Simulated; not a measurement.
# O_N (−1) in a 54-atom cell of GaN (F-43m), part 2 of 2

Aim: the structure, spin and electronic states of O_N in GaN (F-43m) with charge −1. The model is a cell of 54 host atoms with 1 N taken out and 1 O put in.

Plane-wave PAW DFT, r2SCAN; relaxation and single points of a defect supercell at fixed charge in a uniform background.

So far: Set-up; Geometry, r2SCAN.

## Step 3: Single point

Level of this step: plane-wave PAW DFT, r2SCAN; single point of a charged defect supercell on the structure relaxed with r2SCAN; PAW set soft_1.

This run also reports how far each state near the gap is spread.

qm1.point/input.yaml reads:

```yaml
crystal:
  checkpoint: "../qm1.relax.run"
  host: checkpoint
total_charge: -1
basis:
  ecutwfc: 500
  xc_grid: 2
hamiltonian:
  xc: r2scan
  pseudopotentials: { kind: paw, paw: { folder: soft_1 } }
kpoints:
  mp_grid: { grid: [2, 2, 2], shift: [0.5, 0.5, 0.5] }
scf:
  occupations: { method: fixed }
  max_iter: 80
output:
  forces: true
  eigenvalues: true
  charged_corrections:
    epsilon: 6.0
    static_epsilon: 10.56
    defect_position: [0.416667, 0.416667, 0.416667]
  eigenstates: { localisation: true }
  populations: true
  band_densities: [{ bands: [v1, v1] }, { bands: [c1, c1] }]
  write_density: true
  write_potential: true
  volumetric_format: npy
checkpoint:
  read: "../qm1.relax.run"
  write: "../qm1.point.run"
  compress: false
  write_wavefunctions: false
  write_every: 100000
```

On the command line:

```bash
dft run input.yaml --threads 4 --pin off --max-ram 15073MiB --backend cpu --events-out ev --progress --plain --runs-dir out
```

Numbers of over 12 decimals in the logs are rounded to 6 here.

Output:

```text
[...]
crystal.checkpoint: the structure is that of <dir>, a `relax` run, at its step 5: its result, under r2scan at a charge of -1 e; 54 atoms read, 0 with a starting moment; crystal.structure_sha256 for this input is
[...]
Crystal: 54 atoms, lattice volume = 614.353 Å³
Basis set: ecut = 500 eV, 15593 PW (Γ), exchange–correlation on 144×144×144 points (8 copies of the dense FFT grid, shifted against one another)
Bands: 298, of which v1, the nominal top of the filled ones, is band 244 counted from 1 (243 counted from 0)
Symmetry: 1 space group operations
[...]
k-points: 4 of 8 (time reversal used)
[...]
Stability of the state it starts from, as read at its close in the unpolarized treatment: not read negative (Ritz values of 1 − χ₀K, real part plus size of imaginary part, from 1.1 to 1.5, by its mixing steps under no symmetry)
[...]
SCF iter   1: F=—  HF=-112930.910641 eV  |F-HF|=—  |Δ(HF+E_count)|=         —  Δρ=1.01e-6  dr2=6.30e-9  dr2_τ=5.11e-10  ethr=4.09e-12  ⟨swp⟩=3.0  Hψ=2941  notcnv=0
[...]
SCF iter   2: F=-112930.910641 eV  HF=-112930.910641 eV  |F-HF|=1.92e-9  |Δ(HF+E_count)|=   3.17e-9  Δρ=6.90e-7  dr2=2.97e-9  dr2_τ=5.42e-11  ethr=1.29e-12  ⟨swp⟩=5.2  Hψ=5113  notcnv=0
SCF 1 converged in 2 iterations: F = -112930.910641 eV  dr2 = 2.97e-9
[...]
SCF converged after 2 iterations
Free energy (F): -112930.910641 eV
[...]
Internal energy: -112930.910641 eV  (E = F + TS)
E sigma→0 (E₀):  -112930.910641 eV
Fermi energy:    13.016173 eV
[...]
--- Forces (eV/Å), atoms counted from 1 ---
  atom   1  Ga    -0.00121322     0.00001995     0.00067351
  atom   2  N      0.00200142    -0.00215196    -0.00147143
  [... 7 atoms left out ...]
  atom  10  N      0.00183905     0.00843205    -0.00422422
  [... 5 atoms left out ...]
  atom  16  N     -0.00147296     0.00153087     0.00908961
  [... 9 atoms left out ...]
  atom  26  N     -0.00677144    -0.00561049     0.00226461
  atom  27  Ga    -0.00117182     0.00535488    -0.01381383
  atom  28  O      0.00191790     0.00301380     0.00083317
  atom  29  Ga    -0.01057744    -0.00540578    -0.01294237
  [... 2 atoms left out ...]
  atom  32  N      0.00726250     0.01357994     0.00018347
  atom  33  Ga    -0.00331915    -0.00243628     0.01132051
  atom  34  N     -0.01037066    -0.01482901     0.00142259
  [... 10 atoms left out ...]
  atom  45  Ga    -0.00174044    -0.00384275     0.00450319
  [... 9 atoms left out ...]
  max |Σ_I F_I| component: 5.17e-3 eV/Å
--- Charged-cell corrections in eV (Makov–Payne, q = -1.000 e, ε = 6.000 of the electrons, 10.560 with the ions) ---
[...]
E_corr1          = +0.407697  (monopole, q²α_M/2εL)
  F Makov-Payne    = n/a  (the rows are of the electrons' constant alone; dft place-levels tells what screens the charge)
[...]
--- Band table (eV) ---
[...]
[... further k-points left out ...]
--- Löwdin populations: 54 sites ---
  site symbol       q [e]
     0     Ga     12.1927
     1      N      5.8175
  [... 7 atoms left out ...]
     9      N      5.8184
  [... 5 atoms left out ...]
    15      N      5.8187
  [... 9 atoms left out ...]
    25      N      5.8185
    26     Ga     12.1905
    27      O      6.6871
    28     Ga     12.1878
  [... 2 atoms left out ...]
    31      N      5.8186
    32     Ga     12.1879
    33      N      5.8184
  [... 10 atoms left out ...]
    44     Ga     12.1878
  [... 9 atoms left out ...]
  spilling = 0.001708 (of n_electrons = 488.000000)
--- Band densities, each state counted as filled ---
  window                                       electrons  max residual (eV)  cut levels
  bands: [v1, v1]                               2.000000             3.5e-9           0
  bands: [c1, c1]                               2.000000             1.6e-5           0
```

Run time: 43 s. Hardware: 4 threads of Intel Xeon Platinum 8375C at 2.90GHz (Ice Lake), shared host; peak memory 4.3 GiB; 2.7 min of CPU time.

States next to the filling edge at the first k-point, on the run's own zero (eigenstates.tsv). The participation number counts the atoms that a state is spread over, of 54; bands count from 0.

```tsv
spin	band	energy (eV)	occupation	participation	largest share on	share
both	238	8.664	2.00	32.8	N12	0.04
both	239	8.880	2.00	35.0	N54	0.04
both	240	8.880	2.00	35.0	N54	0.04
both	241	9.336	2.00	33.0	N38	0.04
both	242	9.336	2.00	33.0	N14	0.04
both	243	12.047	2.00	48.5	O28	0.04
both	244	13.527	0.00	29.5	O28	0.09
both	245	13.946	0.00	51.3	Ga27	0.04
both	246	14.049	0.00	50.7	Ga33	0.03
both	247	14.049	0.00	50.7	Ga7	0.03
both	248	14.312	0.00	50.0	Ga53	0.04
```

Under r2SCAN at the first k-point of a 2×2×2 shifted mesh, the highest filled state is spread over 49 of 54 atoms, and the lowest empty one, 1.48 eV above it, is spread over 29 of 54 atoms.

Valence electrons by atom (Löwdin), nearest atoms first, with the excess over far atoms of the same element, which can also hold differences between inequivalent host sites (the log counts sites from 0):

```tsv
atom	distance from the centre (Å)	electrons	excess
O28	0.01	6.687	-
Ga33	1.99	12.188	-0.007
Ga27	2.00	12.190	-0.005
Ga45	2.00	12.188	-0.007
Ga29	2.00	12.188	-0.007
N32	3.18	5.819	0.000
N16	3.18	5.819	0.000
N26	3.18	5.818	0.000
```

Smooth density of the highest filled band in the ac plane at fractional y = 0.417, through the centre, with atoms of N and O within 0.45 Å of it.

Ten even steps from '0' (0.00 Å⁻³) to '9' (0.15 Å⁻³), each cell a mean:
```
000000000000000000000000000
000000000000000000000000000
000000000000000000000000000
000000000000000000000000000
011000000011000000010000000
012200000022100000011100000
003410000014200000001100000
000100000000100000000000000
000000001100000000000000000
000000001110000000000000000
000000000000000000000000000
000000000000000000000000000
011000000132000000110000000
013300000069400000142100000
002310010026610010013200000
000100011100100011000000000
000000001110000011000000000
000000000010000000000000000
000000000000000000000000000
000000000000000000000000000
010000000132000000132000000
011100000024200000033100000
001100000001100000001100000
000000000000000000000000000
```
Columns run along a (9.5 Å), rows up along c (9.5 Å). Atoms in or near the plane, at fractional coordinates: N at (0.08, 0.08), N at (0.08, 0.42), N at (0.08, 0.75), N at (0.42, 0.08), O at (0.42, 0.42), N at (0.42, 0.75), N at (0.75, 0.08), N at (0.75, 0.42), N at (0.75, 0.75).

Smooth density of the lowest empty band in the ac plane at fractional y = 0.417, through the centre, with atoms of N and O within 0.45 Å of it.

Values in Å⁻³, 13 rows by 16 columns, each cell a mean:
```
0.002 0.001 0.001 0.001 0.001 0.001 0.002 0.002 0.001 0.002 0.003 0.002 0.001 0.003 0.005 0.004
0.003 0.001 0.002 0.002 0.001 0.001 0.004 0.002 0.001 0.001 0.001 0.001 0.001 0.001 0.003 0.004
0.012 0.013 0.003 0.002 0.002 0.002 0.016 0.011 0.001 0.001 0.002 0.011 0.007 0.001 0.001 0.002
0.003 0.009 0.006 0.001 0.002 0.002 0.009 0.009 0.001 0.002 0.002 0.007 0.016 0.003 0.001 0.002
0.003 0.001 0.001 0.004 0.007 0.006 0.003 0.001 0.001 0.003 0.004 0.002 0.002 0.001 0.002 0.003
0.003 0.001 0.001 0.005 0.010 0.010 0.006 0.003 0.001 0.002 0.003 0.002 0.001 0.001 0.001 0.002
0.003 0.004 0.001 0.003 0.004 0.003 0.015 0.004 0.003 0.002 0.001 0.004 0.006 0.002 0.001 0.001
0.013 0.015 0.005 0.002 0.006 0.004 0.052 0.038 0.002 0.006 0.002 0.008 0.020 0.008 0.002 0.003
0.002 0.004 0.003 0.001 0.004 0.007 0.005 0.008 0.003 0.011 0.005 0.002 0.004 0.002 0.001 0.001
0.001 0.001 0.002 0.002 0.002 0.003 0.005 0.004 0.005 0.010 0.007 0.002 0.002 0.002 0.001 0.001
0.003 0.002 0.001 0.002 0.002 0.002 0.002 0.002 0.002 0.003 0.002 0.002 0.002 0.002 0.002 0.001
0.007 0.020 0.005 0.001 0.001 0.003 0.012 0.006 0.001 0.001 0.001 0.007 0.013 0.002 0.001 0.001
0.002 0.008 0.008 0.001 0.001 0.002 0.013 0.009 0.002 0.003 0.003 0.003 0.014 0.007 0.002 0.002
```
Columns run along a (9.5 Å), rows up along c (9.5 Å). Atoms in or near the plane, at fractional coordinates: N at (0.08, 0.08), N at (0.08, 0.42), N at (0.08, 0.75), N at (0.42, 0.08), O at (0.42, 0.42), N at (0.42, 0.75), N at (0.75, 0.08), N at (0.75, 0.42), N at (0.75, 0.75).

Valence density in the ac plane at fractional y = 0.417, through the centre, with atoms of N and O within 0.45 Å of it. It is the smooth field of the valence electrons, not physical close to the nuclei.

Ten steps, logarithmic in the rise over the least value, from '_' (0.1 e/Å³) to '@' (7.6 e/Å³), each cell a mean:
```
++------------++**++------------==**++------------++**
==--::......::--====--::......::--====--::......::--==
==--::..______::--==--::..______::--==--::..______::--
++++==--..____..--++++==--..____..--++++==--..____..--
**####++--....::--**####++--..__::--**####++--..__::==
**%%%%##++--::::--**%%%%##++--::::--**%%%%##++--::::--
++##%%%%**==------++##%%%%**==------++##%%%%**==------
====****++====++++====******======++====****++======++
++------------==++++------------==**++------------==**
==--::......::--====--::......::--====--::......::--==
==--::..______..------::..______::--==--::..______::--
++++==--..____..--++++==::______..--++++==--..____..--
**####++--..__..--**%%%%**--..__::--**####++--..__::==
**%%%%##++--::::--**@@@@%%++--..::--**%%%%##++--::::--
++##%%%%**==------==##@@@@##==------++##%%%%**==------
====****++========--==******==--========****++====++++
++------------++++==------------==++++------------++**
==--::......::--====--::........--====--::......::--==
==--::..______::--==--::..______::--====::..______::--
++++==--..____::--++++==--..____..--++++==--..____..--
**####++--..__::==**####++--..__::--**####++--..__::==
**%%%%##++--::::--**%%%%##++--::::--**%%%%##++--::::--
++##%%%%**==------++##%%%%**==------++##%%%%**==------
====****++====++++====******======++====****++====++++
```
Columns run along a (9.5 Å), rows up along c (9.5 Å). Atoms in or near the plane, at fractional coordinates: N at (0.08, 0.08), N at (0.08, 0.42), N at (0.08, 0.75), N at (0.42, 0.08), O at (0.42, 0.42), N at (0.42, 0.75), N at (0.75, 0.08), N at (0.75, 0.42), N at (0.75, 0.75).

## Step 4: Summary of results

```yaml
charge: −1
total_moment: none, the run has no spin polarisation
energy_gained_in_the_first_finished_relaxation_of_this_state_as_set_up: 1.36 eV, from the randomly displaced start
largest_displacement_from_the_ideal_sites: 0.05 Å
neighbours_of_o28: Ga 2.00, Ga 2.00, Ga 2.00, Ga 2.00, N 3.18, N 3.18, N 3.18, N 3.18, N 3.18, N 3.18, N 3.18, N 3.18, N 3.18, N 3.19 Å
move_of_o28_off_its_site: 0.00 Å
highest_filled_state_at_the_first_k_point: spread over 49 of 54 atoms
lowest_empty_state_at_the_first_k_point: 1.48 eV above it, spread over 29 of 54 atoms
```

**Reading.** At charge −1 the cell relaxes by 1.36 eV from its start (a figure that depends in part on that start) in its first finished relaxation; after the last one (r2SCAN) atoms stand up to 0.05 Å from the ideal sites; at the first k-point the highest filled state is spread over 49 of 54 atoms and the lowest empty one lies 1.48 eV above it. The energy fell by 1.359 eV from the randomly displaced start; against the sites as typed, Ga29 ends farthest off, by 0.05 Å, once the mean shift is taken out. Keep in mind: r2SCAN makes the gap too small and tends to spread out bound carriers.

[Logs are printed without paths, hosts, clocks, repeated set-up lines and the standing remarks that a program may print on its own settings, such as how far it seeks lower states.]

[Hosts, paths, dates, database ids (printed as entryN), source tags and the programs' standing remarks are cut or masked in the printed files.]

[A defect's name tells the site on which it was built; relaxed atoms can leave that site.]

[For some hosts the program warned that the k-mesh of the response run may be too coarse for force constants and the static dielectric constant; such warnings are not shown here.]
